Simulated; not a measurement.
## How Ag(111) screens a field

The cell holds 5 atoms: 5 Ag. Its edges and angles: a = 2.892 Å, b = 2.892 Å, c = 27.445 Å, α = 90.0°, β = 90.0°, γ = 60.0°. Vacuum lies along c.

```xyz
5
Lattice="2.8921 0.0000 0.0000 1.4460 2.5046 0.0000 0.0000 0.0000 27.4455" Properties=species:S:1:pos:R:3
Ag    2.8921    1.6697    9.0000
Ag    0.0000    0.0000   11.3614
Ag    1.4460    0.8349   13.7227
Ag    2.8921    1.6697   16.0841
Ag    0.0000    0.0000   18.4455
```

```yaml
method: plane-wave DFT, PBE, built-in PAW (and 1 further level or step)
program: unnamed code
settings_of_one_run: cutoff 420 eV, 24×24×1 k-mesh, Fermi-Dirac occupations, smearing width 0.1 eV, metal Ag, face 111, 5 layers
cost: 10 runs, 6.1 min in all on 4 threads of Arm Neoverse N1, shared host (the runs of this entry)
notes: The program’s warnings: xc potential rough in thin density. The atoms are held at bulk positions with the tabulated experimental lattice constant.
work_function: 4.46 eV
image_plane_upper_face: 1.64 Å
induced_electrons_on_the_upper_face_over_eps_0e: -1.00
equivalent_conductor_thickness_p_eps_0ae: 12.8 Å
inner_field_over_outer_field: -0.00148
```

The induced charge has its centre 1.64 Å outside the outermost atoms; this is the plane from which a capacitor's gap or an image potential counts. The equivalent conductor thickness exceeds the distance between the outer atoms by 3.32 Å, about the sum of the two image-plane distances.

[Logs are printed without paths, hosts, clocks, repeated set-up lines and the standing remarks that a program may print on its own settings, such as how far it seeks lower states.]

[Hosts, paths, dates, database ids (printed as entryN), source tags and the programs' standing remarks are cut or masked in the printed files.]

[Maps of the electrostatic potential energy from the program leave out the sawtooth potential of an applied field or a dipole correction, so their vacuum need not be flat; planar profiles and work functions include it.]
